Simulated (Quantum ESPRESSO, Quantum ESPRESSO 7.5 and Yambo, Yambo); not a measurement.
# BiTeI (2H monolayer (Janus)): G0W0 with Yambo, start to end

How does a plane-wave GW calculation on BiTeI (2H monolayer (Janus)) run from the first input to the gap?

Main program and level: Quantum ESPRESSO 7.5 and Yambo 5.3.0; PBE and many-body steps on it, plane waves.

### Step 1. The starting structure

The cell holds 3 atoms: 1 Bi, 1 Te and 1 I. Its edges and angles: a = 4.303 Å, b = 4.303 Å, c = 17.000 Å, α = 90.0°, β = 90.0°, γ = 120.0°. Vacuum lies along c.

Structure file:

```cif
data_structure
_symmetry_space_group_name_H-M 'P 1'
_symmetry_Int_Tables_number 1
_cell_length_a 4.3026
_cell_length_b 4.3026
_cell_length_c 17.0000
_cell_angle_alpha 90.000
_cell_angle_beta 90.000
_cell_angle_gamma 120.000
_cell_volume 272.55
loop_
_atom_site_label
_atom_site_type_symbol
_atom_site_fract_x
_atom_site_fract_y
_atom_site_fract_z
_atom_site_occupancy
Bi1 Bi 0.33333 0.66667 0.50811 1
Te2 Te 0.66667 0.33333 0.61541 1
I3 I 0.66667 0.33333 0.37647 1
```

The structure was relaxed with PBE. The runs that relaxed it are not among those shown. Spin-orbit coupling is left out unless a step names it.

### Step 2. Ground state

This step: Quantum ESPRESSO 7.5; DFT, PBE, plane waves, norm-conserving pseudopotentials.

The ground-state density comes first.

Input file pw.in:

```
&control
  calculation = 'scf'
  prefix = 'x'
  outdir = 'o'
  pseudo_dir = 'pseudo'
/
&system
  ibrav = 0
  nat = 3
  ntyp = 3
  ecutwfc = 88.0
  nbnd = 41
  force_symmorphic = .true.
/
&electrons
  conv_thr = 1e-10
  electron_maxstep = 80
  mixing_beta = 0.5
/
ATOMIC_SPECIES
  Bi 208.98 Bi.upf
  Te 127.6 Te.upf
  I 126.9 I.upf
CELL_PARAMETERS angstrom
  4.3025904603 -0.0000000001 0.0000000000
  -2.1512952301 3.7261526408 0.0000000000
  0.0000000000 0.0000000000 17.0000000000
ATOMIC_POSITIONS crystal
  Bi 0.3333333333 0.6666666667 0.5081145677
  Te 0.6666666667 0.3333333333 0.6154145956
  I 0.6666666667 0.3333333333 0.3764708367
K_POINTS automatic
  9 9 1 0 0 0
```

Started as:

```
> OMP_NUM_THREADS=1 mpirun -n 4 pw.x -nk 4 -in pw.in > pw.out
```

The program printed:

```text
Program PWSCF v.7.5 starts

     This program is part of the open-source Quantum ESPRESSO suite
     for quantum simulation of materials; please cite
         "P. Giannozzi et al., J. Phys.:Condens. Matter 21 395502 (2009);
         "P. Giannozzi et al., J. Phys.:Condens. Matter 29 465901 (2017);
         "P. Giannozzi et al., J. Chem. Phys. 152 154105 (2020);
     in publications or presentations arising from this work. More details at
     Message from routine setup:
     using ibrav=0 with symmetry is DISCOURAGED, use correct ibrav instead

     G-vector sticks info

     bravais-lattice index     =            0
     lattice parameter (alat)  =       8.1307  a.u.
     unit-cell volume          =    1839.2306 (a.u.)^3
     number of atoms/cell      =            3
     number of atomic types    =            3
     number of electrons       =        72.00
     number of Kohn-Sham states=           41
     kinetic-energy cutoff     =      88.0000  Ry
     charge density cutoff     =     352.0000  Ry
     scf convergence threshold =      1.0E-10
     mixing beta               =       0.5000
     number of iterations used =            8  plain     mixing
     Exchange-correlation= PBE
                           (   1   4   3   4   0   0   0)

     celldm(1)=   8.130718  celldm(2)=   0.000000  celldm(3)=   0.000000
     celldm(4)=   0.000000  celldm(5)=   0.000000  celldm(6)=   0.000000

     crystal axes: (cart. coord. in units of alat)
               a(1) = (   1.000000  -0.000000   0.000000 )
               a(2) = (  -0.500000   0.866025   0.000000 )
               a(3) = (   0.000000   0.000000   3.951108 )

     reciprocal axes: (cart. coord. in units 2 pi/alat)
               b(1) = (  1.000000  0.577350 -0.000000 )
               b(2) = (  0.000000  1.154701 -0.000000 )
               b(3) = ( -0.000000 -0.000000  0.253094 )
     Pseudo is Norm-conserving + core correction, Zval = 23.0
     Generated using ONCVPSP code by D. R. Hamann
     Using radial grid of 1484 points,  7 beta functions with:
     Pseudo is Norm-conserving + core correction, Zval = 24.0
     Generated using ONCVPSP code by D. R. Hamann
     Using radial grid of 1294 points,  8 beta functions with:
     Pseudo is Norm-conserving + core correction, Zval = 25.0
     Generated using ONCVPSP code by D. R. Hamann
     Using radial grid of 1188 points,  8 beta functions with:
     Bi               23.00   208.98000     Bi( 1.00)
     Te               24.00   127.60000     Te( 1.00)
     I                25.00   126.90000     I ( 1.00)

      6 Sym. Ops. (no inversion) found

   Cartesian axes

     site n.     atom                  positions (alat units)
         1        Bi     tau(   1) = (  -0.0000000   0.5773503   2.0076156  )
         2        Te     tau(   2) = (   0.5000000   0.2886751   2.4315696  )
         3        I      tau(   3) = (   0.5000000   0.2886751   1.4874770  )

     number of k points=    12
                       cart. coord. in units 2pi/alat
        k(    1) = (   0.0000000   0.0000000   0.0000000), wk =   0.0246914
        k(    2) = (   0.0000000   0.1283001   0.0000000), wk =   0.1481481
        k(    3) = (   0.0000000   0.2566001   0.0000000), wk =   0.1481481
        k(    4) = (   0.0000000   0.3849002   0.0000000), wk =   0.1481481
        k(    5) = (   0.0000000   0.5132002   0.0000000), wk =   0.1481481
        k(    6) = (   0.1111111   0.1924501   0.0000000), wk =   0.1481481
        k(    7) = (   0.1111111   0.3207501   0.0000000), wk =   0.2962963
        k(    8) = (   0.1111111   0.4490502   0.0000000), wk =   0.2962963
        k(    9) = (   0.1111111   0.5773503   0.0000000), wk =   0.1481481
        k(   10) = (   0.2222222   0.3849002   0.0000000), wk =   0.1481481
        k(   11) = (   0.2222222   0.5132002   0.0000000), wk =   0.2962963
        k(   12) = (   0.3333333   0.5773503   0.0000000), wk =   0.0493827

     Dense  grid:   205181 G-vectors     FFT dimensions: (  50,  50, 192)

     Initial potential from superposition of free atoms

     starting charge      71.9989, renormalised to      72.0000
     Starting wfcs are   39 randomized atomic wfcs +    2 random wfcs

     per-process dynamical memory:   188.4 Mb

     Self-consistent Calculation

     iteration #  1     ecut=    88.00 Ry     beta= 0.50

     Threshold (ethr) on eigenvalues was too large:
     Diagonalizing with lowered threshold

     total energy              =   -1651.00989371 Ry
     estimated scf accuracy    <       0.11558697 Ry

     iteration #  2     ecut=    88.00 Ry     beta= 0.50

     total energy              =   -1651.02607295 Ry
     estimated scf accuracy    <       0.14365570 Ry

     iteration #  3     ecut=    88.00 Ry     beta= 0.50

     total energy              =   -1651.05126071 Ry
     estimated scf accuracy    <       0.00786367 Ry

     iteration #  4     ecut=    88.00 Ry     beta= 0.50

     total energy              =   -1651.05098959 Ry
     estimated scf accuracy    <       0.02659729 Ry

     iteration #  5     ecut=    88.00 Ry     beta= 0.50

     total energy              =   -1651.05354468 Ry
     estimated scf accuracy    <       0.00021511 Ry

     iteration #  6     ecut=    88.00 Ry     beta= 0.50

     total energy              =   -1651.05357028 Ry
     estimated scf accuracy    <       0.00001908 Ry

     iteration #  7     ecut=    88.00 Ry     beta= 0.50

     total energy              =   -1651.05357279 Ry
     estimated scf accuracy    <       0.00000135 Ry

     iteration #  8     ecut=    88.00 Ry     beta= 0.50

     total energy              =   -1651.05357308 Ry
     estimated scf accuracy    <       0.00000011 Ry

     iteration #  9     ecut=    88.00 Ry     beta= 0.50

     total energy              =   -1651.05357310 Ry
     estimated scf accuracy    <          8.5E-09 Ry

     iteration # 10     ecut=    88.00 Ry     beta= 0.50

     total energy              =   -1651.05357311 Ry
     estimated scf accuracy    <          1.0E-09 Ry

     iteration # 11     ecut=    88.00 Ry     beta= 0.50

     total energy              =   -1651.05357311 Ry
     estimated scf accuracy    <          1.5E-10 Ry

     iteration # 12     ecut=    88.00 Ry     beta= 0.50

     End of self-consistent calculation

          k = 0.0000 0.0000 0.0000 ( 25583 PWs)   bands (ev):

  -174.1630-158.5899-153.3187-121.1182-121.1084-121.1084-108.6195-108.6195
  -108.5939 -91.4025 -91.4025 -91.3812 -43.7788 -43.7765 -43.7765 -43.7647
   -43.7647 -35.8791 -35.8791 -35.8575 -35.8575 -35.8494 -22.6645 -22.6645
   -22.6310 -22.6269 -22.6269 -12.4375 -11.1743  -8.3258  -1.7725  -0.7730
    -0.7730  -0.6632  -0.0097  -0.0097   2.1571   2.1785   2.1785   5.0801
     5.7554

          k = 0.0000 0.1283 0.0000 ( 25625 PWs)   bands (ev):

  -174.1630-158.5899-153.3187-121.1182-121.1084-121.1084-108.6195-108.6195
  -108.5939 -91.4025 -91.4025 -91.3812 -43.7793 -43.7767 -43.7761 -43.7665
   -43.7655 -35.8794 -35.8791 -35.8575 -35.8574 -35.8494 -22.6649 -22.6626
   -22.6300 -22.6281 -22.6271 -12.3448 -11.1228  -8.3868  -1.9478  -1.4483
    -0.9610  -0.4807  -0.1582  -0.0889   1.9917   2.3645   2.6259   5.2435
     5.8690

          k = 0.0000 0.2566 0.0000 ( 25647 PWs)   bands (ev):

  -174.1630-158.5899-153.3187-121.1182-121.1084-121.1084-108.6195-108.6195
  -108.5939 -91.4025 -91.4025 -91.3812 -43.7794 -43.7763 -43.7762 -43.7671
   -43.7670 -35.8794 -35.8789 -35.8576 -35.8575 -35.8492 -22.6659 -22.6578
   -22.6314 -22.6277 -22.6272 -12.0829 -10.9803  -8.5955  -2.6357  -1.8963
    -1.3536  -0.9054  -0.3113  -0.2627   1.9096   2.6809   3.0874   5.4722
     6.1102

          k = 0.0000 0.3849 0.0000 ( 25663 PWs)   bands (ev):

     [... further k-points ...]

     highest occupied, lowest unoccupied level (ev):    -0.0097    1.6560

!    total energy              =   -1651.05357311 Ry
     estimated scf accuracy    <          1.3E-11 Ry

     The total energy is the sum of the following terms:
     one-electron contribution =   -3770.40158454 Ry
     hartree contribution      =    1823.66827301 Ry
     xc contribution           =    -223.07009976 Ry
     ewald contribution        =     518.74983818 Ry

     convergence has been achieved in  12 iterations

     XML data file, charge density, pseudopotentials, collected wavefunctions

=------------------------------------------------------------------------------=
   JOB DONE.
=------------------------------------------------------------------------------=
```

Run time: 79 s. Hardware: 4 MPI ranks of Arm Neoverse V1, shared host; peak memory 1.2 GiB.

Numbers from this step:

- total energy: -22463.7282 eV
- gap: 1.666 eV
- k of the valence top: 0, 0, 0
- k of the conduction bottom: 0.3333, 0.3333, 0
- least direct gap: 2.073 eV

The gap is indirect, with the least direct gap 0.41 eV higher.

### Step 3. Bands along the symmetry lines

Levels along a band path, at the cheap level, show where the edges lie and whether the meshes to come will hold them.

Input file pw.in:

```
&control
  calculation = 'bands'
  prefix = 'x'
  outdir = 'o'
  pseudo_dir = 'pseudo'
/
&system
  ibrav = 0
  nat = 3
  ntyp = 3
  ecutwfc = 88.0
  nbnd = 42
  force_symmorphic = .true.
/
&electrons
  conv_thr = 1e-9
  electron_maxstep = 80
  diago_full_acc = .true.
  diago_thr_init = 5e-6
/
ATOMIC_SPECIES
  Bi 208.98 Bi.upf
  Te 127.6 Te.upf
  I 126.9 I.upf
CELL_PARAMETERS angstrom
  4.3025904603 -0.0000000001 0.0000000000
  -2.1512952301 3.7261526408 0.0000000000
  0.0000000000 0.0000000000 17.0000000000
ATOMIC_POSITIONS crystal
  Bi 0.3333333333 0.6666666667 0.5081145677
  Te 0.6666666667 0.3333333333 0.6154145956
  I 0.6666666667 0.3333333333 0.3764708367
K_POINTS crystal
  25
  0.00000000 0.00000000 0.00000000 1
  0.06250000 0.00000000 0.00000000 1
  0.12500000 0.00000000 0.00000000 1
  0.18750000 0.00000000 0.00000000 1
  0.25000000 0.00000000 0.00000000 1
  0.31250000 0.00000000 0.00000000 1
  0.37500000 0.00000000 0.00000000 1
  0.43750000 0.00000000 0.00000000 1
  0.50000000 0.00000000 0.00000000 1
  0.47916667 0.04166667 0.00000000 1
  0.45833333 0.08333333 0.00000000 1
  0.43750000 0.12500000 0.00000000 1
  0.41666666 0.16666666 0.00000000 1
  0.39583333 0.20833333 0.00000000 1
  0.37500000 0.25000000 0.00000000 1
  0.35416666 0.29166666 0.00000000 1
  0.33333333 0.33333333 0.00000000 1
  0.29166666 0.29166666 0.00000000 1
  0.25000000 0.25000000 0.00000000 1
  0.20833333 0.20833333 0.00000000 1
  0.16666666 0.16666666 0.00000000 1
  0.12500000 0.12500000 0.00000000 1
  0.08333333 0.08333333 0.00000000 1
  0.04166667 0.04166667 0.00000000 1
  0.00000000 0.00000000 0.00000000 1
```

The program printed:

```text
[banner, memory and clock lines left out]
Program PWSCF v.7.5 starts

     Atomic positions and unit cell read from directory:
     o/x.save/

     Message from routine setup:
     using ibrav=0 with symmetry is DISCOURAGED, use correct ibrav instead

     G-vector sticks info

     bravais-lattice index     =            0
     lattice parameter (alat)  =       8.1307  a.u.
     unit-cell volume          =    1839.2306 (a.u.)^3
     number of atoms/cell      =            3
     number of atomic types    =            3
     number of electrons       =        72.00
     number of Kohn-Sham states=           42
     kinetic-energy cutoff     =      88.0000  Ry
     charge density cutoff     =     352.0000  Ry
     Exchange-correlation= PBE
                           (   1   4   3   4   0   0   0)

     celldm(1)=   8.130718  celldm(2)=   0.000000  celldm(3)=   0.000000
     celldm(4)=   0.000000  celldm(5)=   0.000000  celldm(6)=   0.000000

     crystal axes: (cart. coord. in units of alat)
               a(1) = (   1.000000  -0.000000   0.000000 )
               a(2) = (  -0.500000   0.866025   0.000000 )
               a(3) = (   0.000000   0.000000   3.951108 )

     reciprocal axes: (cart. coord. in units 2 pi/alat)
               b(1) = (  1.000000  0.577350 -0.000000 )
               b(2) = (  0.000000  1.154701 -0.000000 )
               b(3) = ( -0.000000 -0.000000  0.253094 )
     Pseudo is Norm-conserving + core correction, Zval = 23.0
     Generated using ONCVPSP code by D. R. Hamann
     Using radial grid of 1484 points,  7 beta functions with:
     Pseudo is Norm-conserving + core correction, Zval = 24.0
     Generated using ONCVPSP code by D. R. Hamann
     Using radial grid of 1294 points,  8 beta functions with:
     Pseudo is Norm-conserving + core correction, Zval = 25.0
     Generated using ONCVPSP code by D. R. Hamann
     Using radial grid of 1188 points,  8 beta functions with:
     Bi               23.00   208.98000     Bi( 1.00)
     Te               24.00   127.60000     Te( 1.00)
     I                25.00   126.90000     I ( 1.00)

      6 Sym. Ops. (no inversion) found

   Cartesian axes

     site n.     atom                  positions (alat units)
         1        Bi     tau(   1) = (  -0.0000000   0.5773503   2.0076156  )
         2        Te     tau(   2) = (   0.5000000   0.2886751   2.4315696  )
         3        I      tau(   3) = (   0.5000000   0.2886751   1.4874770  )

     number of k points=    25
                       cart. coord. in units 2pi/alat
        k(    1) = (   0.0000000   0.0000000   0.0000000), wk =   0.0800000
        k(    2) = (   0.0625000   0.0360844   0.0000000), wk =   0.0800000
        k(    3) = (   0.1250000   0.0721688   0.0000000), wk =   0.0800000
[...]
[... 13 further rows ...]
        k(   24) = (   0.0416667   0.0721688   0.0000000), wk =   0.0800000
        k(   25) = (   0.0000000   0.0000000   0.0000000), wk =   0.0800000

     Dense  grid:   205181 G-vectors     FFT dimensions: (  50,  50, 192)

     The potential is recalculated from file :
     o/x.save/charge-density

     Starting wfcs are   39 randomized atomic wfcs +    3 random wfcs

     Band Structure Calculation

     End of band structure calculation

          k = 0.0000 0.0000 0.0000 ( 25583 PWs)   bands (ev):

  -174.1630-158.5899-153.3187-121.1182-121.1084-121.1084-108.6195-108.6195
  -108.5939 -91.4025 -91.4025 -91.3812 -43.7788 -43.7765 -43.7765 -43.7647
   -43.7647 -35.8791 -35.8791 -35.8574 -35.8574 -35.8494 -22.6645 -22.6645
   -22.6310 -22.6269 -22.6269 -12.4375 -11.1743  -8.3258  -1.7725  -0.7730
[...]
5.7553   6.1199

          k = 0.0625 0.0361 0.0000 ( 25585 PWs)   bands (ev):

  -174.1630-158.5899-153.3187-121.1182-121.1084-121.1084-108.6195-108.6195
[...]
5.8025   6.2494

          k = 0.1250 0.0722 0.0000 ( 25617 PWs)   bands (ev):

  -174.1630-158.5899-153.3187-121.1182-121.1084-121.1084-108.6195-108.6195
[...]
5.8903   6.5091

[...]
k = 0.0417 0.0722 0.0000 ( 25571 PWs)   bands (ev):

  -174.1630-158.5899-153.3187-121.1182-121.1084-121.1084-108.6195-108.6195
[...]
5.8148   6.2882

          k = 0.0000 0.0000 0.0000 ( 25583 PWs)   bands (ev):

  -174.1630-158.5899-153.3187-121.1182-121.1084-121.1084-108.6195-108.6195
[...]
-22.6310 -22.6269 -22.6269 -12.4375 -11.1743  -8.3258  -1.7725  -0.7730
    -0.7730  -0.6632  -0.0097  -0.0097   2.1571   2.1785   2.1785   5.0801
     5.7553   6.1199

     XML data file, pseudopotentials, collected wavefunctions
```

Run time: 32 s. Hardware: 4 MPI ranks; peak memory 0.95 GiB; 2.2 min of CPU time.

Numbers from this step:

| Quantity | Value |
| --- | --- |
| gap | 1.666 eV |
| k of the valence top | 0, 0, 0 |
| k of the conduction bottom | 0.3333, 0.3333, 0 |
| least direct gap | 2.053 eV |

The gap is 1.666 eV, as in the run before at this level.

The electronic bands at the labelled points (eV, zero at the top of the highest filled band):

```csv
point,band 33,band 34,band 35,band 36,band 37,band 38,band 39,band 40
Γ,-0.76,-0.65,0.00,0.00,2.17,2.19,2.19,5.09
halfway,-1.44,-0.90,-0.41,-0.30,1.92,2.75,3.11,5.52
M,-1.93,-1.19,-0.55,-0.54,1.80,2.63,2.92,6.01
halfway,-2.56,-1.15,-0.79,-0.46,1.99,2.84,3.25,6.27
K,-2.76,-1.63,-0.69,-0.41,1.67,3.45,3.57,7.04
halfway,-2.09,-0.85,-0.57,-0.20,2.30,2.42,3.27,5.78
Γ,-0.76,-0.65,0.00,0.00,2.17,2.19,2.19,5.09
```

(Continued in part 2 of 3.)

[Paths, hosts, dates, memory and timing lines, banners, echoed tables and standing remarks are left out of the program output.]

[Logs are printed without paths, hosts, clocks, repeated set-up lines and the standing remarks that a program may print on its own settings, such as how far it seeks lower states.]

[Runs of the session that timed out or met a known fault of the program may be left out.]

[Hosts, paths, dates, database ids (printed as entryN), source tags and the programs' standing remarks are cut or masked in the printed files.]
